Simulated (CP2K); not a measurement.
# Core excitations of acetylacetonitrile, part 3 of 3

Where do the core excitations of acetylacetonitrile lie (C K edge), and which settings decide that?

CP2K 2026.2; core excitations of acetylacetonitrile by linear-response TDDFT with core-valence separation.

So far. Step 6 (Another basis, C K edge): Against PBEh(45%) in aug-cc-pVDZ, the leading lines move by -0.07 eV (C1, to 284.91), -0.30 eV (C2, to 281.85), -0.22 eV (C4, to 284.64) and -0.36 eV (C5, to 282.17); the strength of C1's goes from 0.0246 to 0.0342. The next line of C1 over the strength cut lies 0.14 eV higher, against 0.09. Step 7 (Full TDDFT, C K edge): Against PBEh(45%) in aug-cc-pVDZ, the leading lines stay where they were.

## (8) Another input, C K edge

Level of this step: core excitations by linear-response TDDFT with core-valence separation, all-electron GAPW, PBEh(45%) (CP2K).

In this try the input is made faulty on purpose, to show what that does.

Contents of run.inp:

```
&GLOBAL
  PROJECT mol
  RUN_TYPE ENERGY
  PRINT_LEVEL LOW
  PREFERRED_DIAG_LIBRARY SCALAPACK
&END GLOBAL
&FORCE_EVAL
  &DFT
    BASIS_SET_FILE_NAME EMSL_BASIS_SETS
    POTENTIAL_FILE_NAME POTENTIAL
    AUTO_BASIS RI_XAS MEDIUM
    CHARGE 0
    &MGRID
      CUTOFF 300
      REL_CUTOFF 50
      NGRIDS 5
    &END MGRID
    &QS
      METHOD GAPW
    &END QS
    &POISSON
      PERIODIC NONE
      PSOLVER WAVELET
    &END POISSON
    &SCF
      SCF_GUESS ATOMIC
      EPS_SCF 1.0E-07
      MAX_SCF 3
    &END SCF
    &XC
      &XC_FUNCTIONAL
        &HYB_GGA_XC_PBEH
          _BETA 0.45
        &END HYB_GGA_XC_PBEH
      &END XC_FUNCTIONAL
      &HF
        FRACTION 0.45
        &MEMORY
          MAX_MEMORY 4800
        &END MEMORY
      &END HF
    &END XC
    &XAS_TDP
      &DONOR_STATES
        DEFINE_EXCITED BY_INDEX
        ATOM_LIST 1 2 4 5
        STATE_TYPES 1s 1s 1s 1s
        N_SEARCH 6
        LOCALIZE
      &END DONOR_STATES
      TAMM_DANCOFF T
      N_EXCITED 30
      GRID C 150 200
      &KERNEL
        RI_REGION 3
        &XC_FUNCTIONAL
          &HYB_GGA_XC_PBEH
            _BETA 0.45
          &END HYB_GGA_XC_PBEH
        &END XC_FUNCTIONAL
        &EXACT_EXCHANGE
          FRACTION 0.45
        &END EXACT_EXCHANGE
      &END KERNEL
    &END XAS_TDP
    &LOCALIZE
    &END LOCALIZE
  &END DFT
  &SUBSYS
    &CELL
      ABC 14 14 14
      PERIODIC NONE
    &END CELL
    &TOPOLOGY
      &CENTER_COORDINATES
      &END CENTER_COORDINATES
    &END TOPOLOGY
    &COORD
      C    -1.642008   -0.113966    0.082620
      C    -0.310526    0.497380   -0.288289
      O    -0.199790    1.542687   -0.903323
      C     0.919367   -0.317326    0.176055
      C     2.201173    0.272569   -0.176997
      N     3.233768    0.731259   -0.452259
      H    -1.720729   -0.228987    1.174155
      H    -2.457276    0.517533   -0.281828
      H    -1.733363   -1.122575   -0.348261
      H     0.860656   -0.447567    1.268789
      H     0.848729   -1.331007   -0.250661
    &END COORD
    &KIND C
      BASIS_SET aug-cc-pVDZ
      POTENTIAL ALL
    &END KIND
    &KIND O
      BASIS_SET aug-cc-pVDZ
      POTENTIAL ALL
    &END KIND
    &KIND N
      BASIS_SET aug-cc-pVDZ
      POTENTIAL ALL
    &END KIND
    &KIND H
      BASIS_SET aug-cc-pVDZ
      POTENTIAL ALL
    &END KIND
  &END SUBSYS
&END FORCE_EVAL
```

Launch:

```
> OMP_NUM_THREADS=2 cp2k.psmp -i run.inp -o run.out
```

Numbers of over 12 decimals in the logs are rounded to 6 here.

What it wrote:

```text
[banner, memory and clock lines left out]
 [... set-up lines ...]
 [... banner ...]
 TOTAL NUMBERS AND MAXIMUM NUMBERS
  Total number of            - Atomic kinds:                                   4
                             - Atoms:                                         11
                             - Shell sets:                                    73
                             - Shells:                                        79
                             - Primitive Cartesian functions:                137
                             - Cartesian basis functions:                    195
                             - Spherical basis functions:                    183
  Maximum angular momentum of the orbital basis functions:                     2
 SCF PARAMETERS         Density guess:                                    ATOMIC
                        max_scf:                                               3
                        max_scf_history:                                       0
                        max_diis:                                              4
                        eps_scf:                                        1.00E-07
                        eps_scf_history:                                0.00E+00
                        eps_diis:                                       1.00E-01
                        eps_eigval:                                     1.00E-05
                        level_shift [a.u.]:                             0.000000
                        Mixing method:                           DIRECT_P_MIXING
                        No outer SCF
 Extrapolation method: initial_guess
 Number of electrons:                                                         44
 Number of occupied orbitals:                                                 22
 Number of molecular orbitals:                                                22
 Number of orbital functions:                                                183
 Number of independent orbital functions:                                    183
 SCF WAVEFUNCTION OPTIMIZATION
  Step     Update method      Time    Convergence         Total energy    Change
     1 P_Mix/Diag. 0.40E+00   13.1     1.16153270      -286.4276614655 -2.86E+02
     2 P_Mix/Diag. 0.40E+00    3.0     0.89622663      -285.6937248565  7.34E-01
     3 P_Mix/Diag. 0.40E+00    3.0     0.47300313      -285.3819533003  3.12E-01
  Leaving inner SCF loop after reaching     3 steps.
  Electronic density on regular grids:        -32.8860102243       11.1139897757
  Core density on regular grids:               44.0000000000       -0.0000000000
  Hard and soft densities (Lebedev):         -223.0645149813     -211.9505249017
  Total Rho_soft + Rho1_hard - Rho1_soft      -44.0000003039
  Total charge density (r-space):              -0.0000003039
  Total Rho_soft + Rho0_soft (g-space):        -0.0000003740
  Overlap energy of the core charge distribution:               2.90102e-05
  Self energy of the core charge distribution:               -244.213053
  Core Hamiltonian energy:                                    -42.057019
  Hartree energy:                                              88.632358
  Exchange-correlation energy:                                 -8.852987
  Hartree-Fock Exchange energy:                               -16.590898
  GAPW| Exc from hard and soft atomic rho1:                   -12.911323
  GAPW| local Eh = 1 center integrals:                        -49.389061
  Total energy:                                              -285.381953
 *******************************************************************************
 *   ___                                                                       *
 *  /   \                                                                      *
 * [ABORT]                                                                     *
 *  \___/     SCF run NOT converged. To continue the calculation regardless,   *
 *    |             please set the keyword IGNORE_CONVERGENCE_FAILURE.         *
 *  O/|                                                                        *
 * /| |                                                                        *
 * / \                                                            qs_scf.F:702 *
 *******************************************************************************
```

It took 21 s on 2 threads of Arm Neoverse V2, shared host; peak memory 2 GiB.

No converged result was reached; the numbers in the log don't describe the system.

The fault put into the input: the SCF is cut at three steps.

## (9) The C K edge level by level

```csv
level,exact exchange (%),C1 (eV),C2 (eV),C4 (eV),C5 (eV)
PBEh(45%),45,284.98*,282.15,284.86,282.53
PBEh(60%),60,288.70*,285.78,289.49*,286.39
PBEh(45%) + GW2X,45,291.43*,288.66,291.02,289.19
```

Leading lines; a star marks one with a weaker line over the strength cut below it.

## (10) What came out

| Property | Result |
| --- | --- |
| C 1s ionisation energy, PBEh(45%) + GW2X | C1 293.24, C2 296.06, C4 294.10 and C5 294.03 eV |
| C K edge, leading lines, PBEh(45%) + GW2X | C1 291.43 eV, C2 288.66 eV, C4 291.02 eV and C5 289.19 eV |

**Reading.** At PBEh(45%) + GW2X the leading lines run from C2 (bonded to 2 C and O) to C1 (bonded to C and 3 H) over 2.77 eV. Lines are vertical, at one geometry, with no vibrational structure. GW2X ionisation energies and lines can be off by 1 to 2 eV either way, and a good line position may hide errors that cancel. These values hold no scalar relativity, about 0.1 eV for C 1s. Rydberg lines, and the discretised continuum above threshold, depend on the basis and the box.

[Banner, clock and machine lines of the logs are left out without a mark of their own.]

[Logs are printed without paths, hosts, clocks, repeated set-up lines and the standing remarks that a program may print on its own settings, such as how far it seeks lower states.]

[Hosts, paths, dates, database ids (printed as entryN), source tags and the programs' standing remarks are cut or masked in the printed files.]
